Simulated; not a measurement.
**Simulated STM of Ir(100)-(2x1)-Ag surface alloy**

What would an STM show on Ir(100)-(2x1)-Ag surface alloy at several biases?

Method: plane-wave DFT, PBE, built-in PAW, in the first sound run; inputs show where later runs differ.

### 1. Set-up

The cell holds 8 atoms: 7 Ir and 1 Ag. Cell: a = 5.431 Å, b = 2.715 Å, c = 23.124 Å, α = 90.0°, β = 90.0°, γ = 90.0°. Vacuum lies along c.

### 2. Relaxing the slab

The structure is relaxed first, because levels and dipoles at a surface follow the positions of the outer atoms.

Input file input.yaml:

```yaml
crystal:
  lattice:
    - [5.4305800795, 0.0, 0.0]
    - [0.0, 2.7152900398, 0.0]
    - [0.0, 0.0, 23.124]
  atoms:
    - { symbol: Ir, position: [0.25, 0.5, 0.3675834631] }
    - { symbol: Ir, position: [0.75, 0.5, 0.3675834631] }
    - { symbol: Ir, position: [0.0, 0.0, 0.4506140806] }
    - { symbol: Ir, position: [0.5, 0.0, 0.4506140806] }
    - { symbol: Ir, position: [0.25, 0.5, 0.5336446981] }
    - { symbol: Ir, position: [0.75, 0.5, 0.5336446981] }
    - { symbol: Ir, position: [0.0, 0.0, 0.6166753157] }
    - { symbol: Ag, position: [0.5, 0.0, 0.6324165369] }
kpoints:
  mp_grid: { grid: [5, 10, 1] }
hamiltonian:
  xc: pbe
scf:
  occupations: { method: fermi_dirac, width: 0.1 }
  convergence: { dr2_threshold: 1.0e-08 }
efield:
  axis: 3
  dipole_correction: true
  ramp_position: 0.97
  ramp_width: 0.06
relax:
  f_tol: 0.015
  max_steps: 90
  constraints: [{ sites: [0, 1, 2, 3] }]
output:
  write_potential: true
  write_density: true
  volumetric_format: npy
```

Started as:

```bash
> dft run input.yaml --threads 4 --pin off --max-ram 6144MiB --backend cpu --events-out ev --progress --plain --runs-dir out
```

Numbers of over 12 decimals in the logs are rounded to 6 here.

Log:

```text
Engine: dft, x86_64-unknown-linux-gnu
Pseudopotentials: kind: paw
Pseudopotential: Ir, paw, valence charge 17, recommended cutoff 420 eV (normal), Ir.paw
Pseudopotential: Ag, paw, valence charge 19, recommended cutoff 420 eV (normal), Ag.paw
Functional definition: PBE
  parameter kappa = 0.804
  parameter beta = 0.066725
  exchange = pbe_x(kappa = kappa, mu = beta*pi^2/3)
  correlation = pbe_c(beta = beta)
Crystal: 8 atoms, lattice volume = 340.977 Å³
Basis set: ecut = 420 eV, 6703 PW (Γ), exchange–correlation on 80×40×320 points (8 copies of the dense FFT grid, shifted against one another)
Bands: 83, of which v1, the nominal top of the filled ones, is band 69 counted from 1 (68 counted from 0)
Symmetry: 4 space group operations
Space group: Pmm2 (ITA 25), of the structure as read, at distance tolerance 7.0e-5 Å
k-points: 18 of 50
Non-local potential: Ir, projectors of the file, l = 0: 3, l = 1: 2, l = 2: 2, l = 3: 1
Non-local potential: Ag, projectors of the file, l = 0: 3, l = 1: 2, l = 2: 2, l = 3: 1
PAW form: soft (Blöchl's): semilocal exchange-correlation on the pseudo side does not see the compensation charge
PAW one-centre angular grid: Ir, 590 points (default); XC on 64 Gauss nodes
PAW one-centre angular grid: Ag, 590 points (default); XC on 64 Gauss nodes
Initial density: superposition of atomic densities (neutral atoms: chi_scale 0, normalization atom), corrected by the library's trained network
Initial wavefunctions: pseudopotential atomic-orbital guess
Functional: x = pbe(κ = 0.804, μ = 0.219515), c = pbe(β = 0.066725)
SCF iter   1: F=—  HF=-91132.776868 eV  |F-HF|=—  |Δ(HF+E_count)|=         —  Δρ=8.90e-3  dr2=2.76e0  ethr=1.77e-3  p=0.053 e·Å  D=2.83e-2 V/Å  ΔV_dip=-0.65 eV  dr2_dipole=7.48e-1  V_vac-E_F(+/−)=4.65/5.31 eV  ⟨swp⟩=8.1  Hψ=6522  notcnv=0  defer=12
efield: sawtooth ramp at fractional position 0.9700 (set: `efield.ramp_position`, or a place that a band, a saddle search or an elastic batch's reference lends), width 0.0600; the density the first Hamiltonian is built on has a dipole p = 0.053 e·Å; the dipole correction subtracts the counter field D = 2.83e-2 V/Å, which shifts the + side's vacuum level by -0.65 eV against the − side's; the planar-averaged density in the ramp window peaks in size at 4.9e-6 e/Å³
preconditioner: auto → LDOS  [metal: Δε(μ)=0.035 eV  Ē_g=6.243 eV  σ=0.100 eV  W_gap=0.09  n_scr=58 (ndim 8)  ℏωp=17.3 eV  f_vac=0.589  D(μ)=10.40/eV (n_scr^D=58)  β→1.0]
SCF iter   2: F=—  HF=-91132.722632 eV  |F-HF|=—  |Δ(HF+E_count)|=   5.42e-2  Δρ=3.39e-3  dr2=7.16e-2  ethr=1.77e-3  p=0.035 e·Å  D=1.86e-2 V/Å  ΔV_dip=-0.43 eV  dr2_dipole=4.87e-3  V_vac-E_F(+/−)=5.02/5.45 eV  ⟨swp⟩=2.1  Hψ=1793  notcnv=0  defer=20
SCF iter   3: F=—  HF=-91132.723861 eV  |F-HF|=—  |Δ(HF+E_count)|=   1.23e-3  Δρ=2.55e-3  dr2=5.70e-2  ethr=5.19e-5  p=0.037 e·Å  D=1.95e-2 V/Å  ΔV_dip=-0.45 eV  dr2_dipole=6.40e-3  V_vac-E_F(+/−)=4.99/5.44 eV  ⟨swp⟩=3.2  Hψ=3401  notcnv=0  defer=24
SCF iter   4: F=—  HF=-91132.715285 eV  |F-HF|=—  |Δ(HF+E_count)|=   8.58e-3  Δρ=4.08e-4  dr2=9.82e-4  ethr=4.13e-5  p=0.035 e·Å  D=1.86e-2 V/Å  ΔV_dip=-0.43 eV  dr2_dipole=9.75e-7  V_vac-E_F(+/−)=5.05/5.48 eV  ⟨swp⟩=2.2  Hψ=2354  notcnv=0  defer=24
SCF iter   5: F=—  HF=-91132.715160 eV  |F-HF|=—  |Δ(HF+E_count)|=   1.25e-4  Δρ=1.32e-4  dr2=1.91e-4  ethr=7.11e-7  p=0.036 e·Å  D=1.89e-2 V/Å  ΔV_dip=-0.44 eV  dr2_dipole=1.67e-5  V_vac-E_F(+/−)=5.06/5.49 eV  ⟨swp⟩=3.2  Hψ=2896  notcnv=0  defer=24
SCF iter   6: F=—  HF=-91132.715187 eV  |F-HF|=—  |Δ(HF+E_count)|=   2.69e-5  Δρ=4.98e-5  dr2=3.17e-5  ethr=1.39e-7  p=0.036 e·Å  D=1.91e-2 V/Å  ΔV_dip=-0.44 eV  dr2_dipole=1.04e-6  V_vac-E_F(+/−)=5.06/5.50 eV  ⟨swp⟩=2.0  Hψ=2098  notcnv=0  defer=24
SCF iter   7: F=—  HF=-91132.715202 eV  |F-HF|=—  |Δ(HF+E_count)|=   1.48e-5  Δρ=1.83e-5  dr2=2.27e-6  ethr=2.30e-8  p=0.036 e·Å  D=1.92e-2 V/Å  ΔV_dip=-0.44 eV  dr2_dipole=8.57e-8  V_vac-E_F(+/−)=5.06/5.51 eV  ⟨swp⟩=2.1  Hψ=2026  notcnv=0  defer=24
SCF iter   8: F=—  HF=-91132.714854 eV  |F-HF|=—  |Δ(HF+E_count)|=   3.47e-4  Δρ=6.53e-6  dr2=2.76e-7  ethr=1.64e-9  p=0.036 e·Å  D=1.93e-2 V/Å  ΔV_dip=-0.45 eV  dr2_dipole=2.49e-8  V_vac-E_F(+/−)=5.06/5.51 eV  ⟨swp⟩=2.1  Hψ=2276  notcnv=0  defer=23
SCF iter   9: F=—  HF=-91132.714854 eV  |F-HF|=—  |Δ(HF+E_count)|=   3.45e-7  Δρ=2.46e-6  dr2=4.41e-8  ethr=2.00e-10  p=0.036 e·Å  D=1.94e-2 V/Å  ΔV_dip=-0.45 eV  dr2_dipole=2.52e-9  V_vac-E_F(+/−)=5.06/5.51 eV  ⟨swp⟩=3.0  Hψ=2641  notcnv=0  defer=23
SCF iter  10: F=-91132.714855 eV  HF=-91132.714854 eV  |F-HF|=3.11e-8  |Δ(HF+E_count)|=   2.19e-8  Δρ=9.04e-7  dr2=5.83e-9  ethr=7.25e-12  p=0.036 e·Å  D=1.94e-2 V/Å  ΔV_dip=-0.45 eV  dr2_dipole=2.03e-11  V_vac-E_F(+/−)=5.06/5.51 eV  ⟨swp⟩=10.6  Hψ=10803  notcnv=0
SCF 1 converged in 10 iterations: F = -91132.714855 eV  dr2 = 5.83e-9
  greatest PAW one-centre occupation: 1.000 electrons in one spin orbital (limit 2), on the Ag atom at site 7 (counted from 0), in its partial waves of l = 0
relax step   1: F+E_penalty+E_count = -91132.71485451 eV  Δ(F+E_penalty+E_count) = +0.000e0 eV  max|allowed force component| = 9.834e-1 eV/Å  Δτ_max = 0.0000 Å  (10 SCF iters, accepted)
Initial density: handed on by an earlier stage of this run
Initial wavefunctions: those handed on with the density
iter 1 solved again at ethr=1.38e-3 eV; its pass at ethr=3.10e-3 eV (dr2=1.90e0 eV) is discarded
SCF iter   1: F=—  HF=-91132.764788 eV  |F-HF|=—  |Δ(HF+E_count)|=         —  Δρ=8.85e-3  dr2=1.41e0  ethr=1.38e-3  p=0.036 e·Å  D=1.94e-2 V/Å  ΔV_dip=-0.45 eV  dr2_dipole=4.38e-1  V_vac-E_F(+/−)=5.03/5.48 eV  ⟨swp⟩=1.1  Hψ=5246  notcnv=0  defer=26
efield: sawtooth ramp at fractional position 0.9700 (set: `efield.ramp_position`, or a place that a band, a saddle search or an elastic batch's reference lends), width 0.0600; the density the first Hamiltonian is built on has a dipole p = 0.036 e·Å; the dipole correction subtracts the counter field D = 1.94e-2 V/Å, which shifts the + side's vacuum level by -0.45 eV against the − side's; the planar-averaged density in the ramp window peaks in size at 2.0e-6 e/Å³
preconditioner: auto → LDOS  [metal: Δε(μ)=0.016 eV  Ē_g=6.407 eV  σ=0.100 eV  W_gap=0.04  n_scr=58 (ndim 8)  ℏωp=17.3 eV  f_vac=0.596  D(μ)=9.97/eV (n_scr^D=46)  β→1.0]
SCF iter   2: F=—  HF=-91132.737757 eV  |F-HF|=—  |Δ(HF+E_count)|=   2.70e-2  Δρ=4.22e-3  dr2=1.23e-1  ethr=1.02e-3  p=0.042 e·Å  D=2.22e-2 V/Å  ΔV_dip=-0.51 eV  dr2_dipole=4.73e-3  V_vac-E_F(+/−)=5.02/5.53 eV  ⟨swp⟩=2.4  Hψ=2357  notcnv=0  defer=26
[...]
SCF iter   6: F=—  HF=-91132.773629 eV  |F-HF|=—  |Δ(HF+E_count)|=   3.42e-4  Δρ=3.01e-5  dr2=4.04e-6  ethr=6.61e-9  p=0.040 e·Å  D=2.13e-2 V/Å  ΔV_dip=-0.49 eV  dr2_dipole=1.12e-7  V_vac-E_F(+/−)=5.04/5.53 eV  ⟨swp⟩=2.8  Hψ=2913  notcnv=0  defer=24
SCF iter   7: F=—  HF=-91132.773633 eV  |F-HF|=—  |Δ(HF+E_count)|=   3.87e-6  Δρ=8.17e-6  dr2=3.63e-7  ethr=5.44e-10  p=0.040 e·Å  D=2.14e-2 V/Å  ΔV_dip=-0.49 eV  dr2_dipole=9.93e-9  V_vac-E_F(+/−)=5.04/5.53 eV  ⟨swp⟩=2.9  Hψ=2922  notcnv=0  defer=24
SCF iter   8: F=—  HF=-91132.773634 eV  |F-HF|=—  |Δ(HF+E_count)|=   4.71e-7  Δρ=2.90e-6  dr2=5.16e-8  ethr=4.89e-11  p=0.040 e·Å  D=2.14e-2 V/Å  ΔV_dip=-0.50 eV  dr2_dipole=4.70e-10  V_vac-E_F(+/−)=5.04/5.53 eV  ⟨swp⟩=3.2  Hψ=3202  notcnv=0  defer=24
SCF iter   9: F=-91132.773634 eV  HF=-91132.773634 eV  |F-HF|=1.98e-8  |Δ(HF+E_count)|=   1.23e-7  Δρ=9.94e-7  dr2=9.79e-9  ethr=1.35e-12  p=0.040 e·Å  D=2.14e-2 V/Å  ΔV_dip=-0.50 eV  dr2_dipole=1.69e-9  V_vac-E_F(+/−)=5.04/5.53 eV  ⟨swp⟩=10.5  Hψ=10648  notcnv=0
SCF 3 converged in 9 iterations: F = -91132.773634 eV  dr2 = 9.79e-9
relax step   3: F+E_penalty+E_count = -91132.77363396 eV  Δ(F+E_penalty+E_count) = -5.878e-2 eV  max|allowed force component| = 1.077e-1 eV/Å  Δτ_max = 0.0950 Å  (9 SCF iters, accepted)
[...]
relax step   4: F+E_penalty+E_count = -91132.77351445 eV  Δ(F+E_penalty+E_count) = +1.195e-4 eV  max|allowed force component| = 8.537e-2 eV/Å  Δτ_max = 0.0145 Å  (7 SCF iters, rejected (line search))
SCF iter   1: F=—  HF=-91132.774845 eV  |F-HF|=—  |Δ(HF+E_count)|=         —  Δρ=4.58e-4  dr2=1.58e-3  ethr=5.72e-6  p=0.040 e·Å  D=2.14e-2 V/Å  ΔV_dip=-0.49 eV  dr2_dipole=4.13e-4  V_vac-E_F(+/−)=5.03/5.53 eV  ⟨swp⟩=3.0  Hψ=2960  notcnv=0  defer=24
efield: sawtooth ramp at fractional position 0.9700 (set: `efield.ramp_position`, or a place that a band, a saddle search or an elastic batch's reference lends), width 0.0600; the density the first Hamiltonian is built on has a dipole p = 0.040 e·Å; the dipole correction subtracts the counter field D = 2.14e-2 V/Å, which shifts the + side's vacuum level by -0.49 eV against the − side's; the planar-averaged density in the ramp window peaks in size at 3.3e-6 e/Å³
preconditioner: auto → LDOS  [metal: Δε(μ)=0.005 eV  Ē_g=6.308 eV  σ=0.100 eV  W_gap=0.01  n_scr=58 (ndim 8)  ℏωp=17.3 eV  f_vac=0.591  D(μ)=10.11/eV (n_scr^D=50)  β→1.0]
SCF iter   2: F=—  HF=-91132.774801 eV  |F-HF|=—  |Δ(HF+E_count)|=   4.33e-5  Δρ=1.83e-4  dr2=2.47e-4  ethr=1.15e-6  p=0.040 e·Å  D=2.14e-2 V/Å  ΔV_dip=-0.50 eV  dr2_dipole=2.73e-5  V_vac-E_F(+/−)=5.03/5.53 eV  ⟨swp⟩=2.0  Hψ=2381  notcnv=0  defer=24
SCF iter   3: F=—  HF=-91132.774797 eV  |F-HF|=—  |Δ(HF+E_count)|=   4.67e-6  Δρ=1.37e-4  dr2=1.75e-4  ethr=1.79e-7  p=0.040 e·Å  D=2.13e-2 V/Å  ΔV_dip=-0.49 eV  dr2_dipole=5.55e-7  V_vac-E_F(+/−)=5.03/5.53 eV  ⟨swp⟩=2.4  Hψ=2698  notcnv=0  defer=24
SCF iter   4: F=—  HF=-91132.774751 eV  |F-HF|=—  |Δ(HF+E_count)|=   4.59e-5  Δρ=2.09e-5  dr2=3.63e-6  ethr=1.27e-7  p=0.040 e·Å  D=2.14e-2 V/Å  ΔV_dip=-0.49 eV  dr2_dipole=4.24e-7  V_vac-E_F(+/−)=5.03/5.53 eV  ⟨swp⟩=2.8  Hψ=2478  notcnv=0  defer=24
SCF iter   5: F=—  HF=-91132.774399 eV  |F-HF|=—  |Δ(HF+E_count)|=   3.52e-4  Δρ=8.41e-6  dr2=2.19e-7  ethr=2.63e-9  p=0.040 e·Å  D=2.14e-2 V/Å  ΔV_dip=-0.49 eV  dr2_dipole=2.94e-9  V_vac-E_F(+/−)=5.03/5.53 eV  ⟨swp⟩=2.7  Hψ=2719  notcnv=0  defer=24
SCF iter   6: F=—  HF=-91132.774399 eV  |F-HF|=—  |Δ(HF+E_count)|=   3.44e-7  Δρ=2.40e-6  dr2=4.05e-8  ethr=1.59e-10  p=0.040 e·Å  D=2.14e-2 V/Å  ΔV_dip=-0.49 eV  dr2_dipole=1.56e-10  V_vac-E_F(+/−)=5.03/5.53 eV  ⟨swp⟩=2.5  Hψ=2473  notcnv=0  defer=24
SCF iter   7: F=-91132.774399 eV  HF=-91132.774399 eV  |F-HF|=1.46e-8  |Δ(HF+E_count)|=   6.90e-8  Δρ=8.51e-7  dr2=5.04e-9  ethr=7.25e-12  p=0.040 e·Å  D=2.14e-2 V/Å  ΔV_dip=-0.49 eV  dr2_dipole=3.77e-12  V_vac-E_F(+/−)=5.03/5.53 eV  ⟨swp⟩=10.1  Hψ=10518  notcnv=0
SCF 5 converged in 7 iterations: F = -91132.774399 eV  dr2 = 5.04e-9
relax step   5: F+E_penalty+E_count = -91132.77439915 eV  Δ(F+E_penalty+E_count) = -7.652e-4 eV  max|allowed force component| = 1.863e-3 eV/Å  Δτ_max = 0.0065 Å  (7 SCF iters, accepted)
NSCF: frozen V_eff on 18 k-points
the band table was solved once a step of the walk had ended and its energy, with any forces and stress, was formed, with the checks that follow a solve (7720 applications of the Hamiltonian). They found nothing against the state; the energy, forces and stress were not computed again (output.eigenvalues in the input reference)
WARN: The output density's exchange-correlation potential varies sharply where the density is thin. Do not read a vacuum level from v_tot or v_xc, or from such a field of the output density. On a cell that repeats whose density bears no net charge and no dipole along the vacuum's axis use v_es (v_loc + v_h of the components); under efield.dipole_correction with no amplitude use v_es + v_field, which holds any externa [...]
SCF converged after 7 iterations
Free energy (F): -91132.774399 eV
Harris-Foulkes:  -91132.774399 eV  (|F-HF|=1.46e-8)
Internal energy: -91132.440980 eV  (E = F + TS)
E sigma→0 (E₀):  -91132.607690 eV
Entropy (-TS):   -0.333419 eV (-41.677 meV/atom)
Fermi energy:    4.813604 eV
Dipole field:    D = 0.021374 V/Å  (p = 0.040277 e·Å, saw-weighted, corrected)
Work function:   Φ+ = 5.0341 eV   Φ− = 5.5283 eV
Levels:          The Fermi level and band energies are counted from a zero that moves with the ramp; work functions are not
--- Per-component energies (eV) ---
  E_band       = -3472.814454
  E_kinetic    = 4878.311089
  E_local      = -208503.380046  (includes V_loc(G=0)·N_el)
  E_nonlocal   = 592.630509
  E_hartree    = 101959.891605
  E_xc         = -2052.708335
  E_vxc        = -2324.569964  (∫ρ·V_xc dr)
  E_paw        = -68466.625785  (= ΣΔE_a)
  E_vpaw       = -2035.899793  (= ΣTr[D̂ρ^β])
  E_aug_tail   = 0.000700  (compensation charges beyond the density's cutoff)
  E_efield     = 0.000430  (sawtooth field / dipole correction)
  E_vefield    = 0.291392  (∫n·V_field dr)
  E_ewald      = 80459.438851
  E_smearing   = -0.333419  (= −TS)
  E_closure    = 0.000000  (closes the sum)
  Σ components = -91132.774399   (vs F -91132.774399, Δ=0.00e0)
--- Forces (eV/Å), atoms counted from 1 ---
  atom   1  Ir    -0.01933412     0.00000000     0.63800289
  atom   2  Ir     0.01933412     0.00000000     0.63800289
  atom   3  Ir     0.00000000    -0.00000000    -0.79509292
  atom   4  Ir     0.00000000    -0.00000000    -0.47920643
  atom   5  Ir    -0.00186282     0.00000000    -0.00025114
  atom   6  Ir     0.00186282    -0.00000000    -0.00025114
  atom   7  Ir     0.00000000    -0.00000000    -0.00171643
  atom   8  Ag     0.00000000     0.00000000     0.00053427
  max |Σ_I F_I| component: 2.20e-5 eV/Å
--- Band table (eV; the first three rows and the last of 18) ---
  k-point 0: bands = [... 65 lower, 4.2166, 4.2453, 4.7412, 4.8122, 4.8566, 5.2873, 5.3810, 5.6043, ... 10 higher]
  k-point 1: bands = [... 65 lower, 3.8899, 4.3875, 4.4952, 4.6245, 4.8771, 4.9718, 5.1324, 5.5241, ... 10 higher]
  k-point 2: bands = [... 65 lower, 3.8323, 4.3468, 4.4951, 4.5804, 4.8160, 4.8658, 5.3058, 5.4718, ... 10 higher]
  k-point 17: bands = [... 65 lower, 4.7152, 5.0140, 5.0253, 5.5569, 5.6389, 5.7618, 6.0327, 7.7745, ... 10 higher]
--- Relaxed structure (5 steps of the walk, 3 accepted, 0 SCFs on fresh bases) ---
  F+E_penalty+E_count = -91132.77439915 eV   max|allowed force component| = 1.863e-3 eV/Å
  atoms:
    - { symbol: Ir, position: [0.25, 0.500000, 0.3675834631] }
    - { symbol: Ir, position: [0.75, 0.500000, 0.3675834631] }
    - { symbol: Ir, position: [0.0, 0.0, 0.4506140806] }
    - { symbol: Ir, position: [0.5, 0.0, 0.4506140806] }
    - { symbol: Ir, position: [0.251248, 0.500000, 0.534442] }
    - { symbol: Ir, position: [0.748752, 0.500000, 0.534442] }
    - { symbol: Ir, position: [0.0, -1.9834207495596762e-18, 0.612480] }
    - { symbol: Ag, position: [0.5, -1.403023860630591e-19, 0.632120] }
```

Elapsed: 53 s, on 4 threads of Intel Xeon Platinum 8259CL at 2.50GHz (Skylake/Cascade Lake), shared host; peak memory 1.1 GiB.

Relaxation path:

| step | energy less that of the first step (eV) | largest force component (eV/Å) |
| --- | --- | --- |
| 1 | 0.0000 | 0.9834 |
| 2 | 0.0086 | 1.2268 |
| 3 | -0.0588 | 0.1077 |
| 4 | -0.0587 | 0.0854 |
| 5 | -0.0595 | 0.0019 |

Relaxation steps 2, 4 were tried and not accepted.

The run keeps the 4 symmetry operations that it works with, so distortions that break them were not tested.

The atoms that moved most (Å):

| atom | dx | dy | dz | length |
| --- | --- | --- | --- | --- |
| Ir7 | 0.000 | 0.000 | -0.097 | 0.097 |
| Ir6 | -0.007 | 0.000 | 0.018 | 0.020 |
| Ir5 | 0.007 | 0.000 | 0.018 | 0.020 |
| Ag8 | 0.000 | 0.000 | -0.007 | 0.007 |

Final coordinates:

```cif
data_structure
_symmetry_space_group_name_H-M 'P 1'
_symmetry_Int_Tables_number 1
_cell_length_a 5.4306
_cell_length_b 2.7153
_cell_length_c 23.1240
_cell_angle_alpha 90.000
_cell_angle_beta 90.000
_cell_angle_gamma 90.000
_cell_volume 340.98
loop_
_atom_site_label
_atom_site_type_symbol
_atom_site_fract_x
_atom_site_fract_y
_atom_site_fract_z
_atom_site_occupancy
Ir1 Ir 0.25000 0.50000 0.36758 1
Ir2 Ir 0.75000 0.50000 0.36758 1
Ir3 Ir 0.00000 0.00000 0.45061 1
Ir4 Ir 0.50000 0.00000 0.45061 1
Ir5 Ir 0.25125 0.50000 0.53444 1
Ir6 Ir 0.74875 0.50000 0.53444 1
Ir7 Ir 0.00000 0.00000 0.61248 1
Ag8 Ag 0.50000 0.00000 0.63212 1
```

Numbers from this step:

| Property | Result |
| --- | --- |
| energy at zero smearing | -91132.6077 eV |
| work function, upper face | 5.034 eV |
| work function, lower face | 5.528 eV |
| dipole along the normal | 0.04028 e·Å |
| step between the vacuum levels | -0.4943 eV |

The relaxation took 5 steps and lowered the energy by 0.060 eV; the largest force on the free atoms ends at 0.0019 eV/Å.

The work function of the upper face is 5.03 eV.

[end of part 1 of 4]

[Logs are printed without paths, hosts, clocks, repeated set-up lines and the standing remarks that a program may print on its own settings, such as how far it seeks lower states.]

[Hosts, paths, dates, database ids (printed as entryN), source tags and the programs' standing remarks are cut or masked in the printed files.]
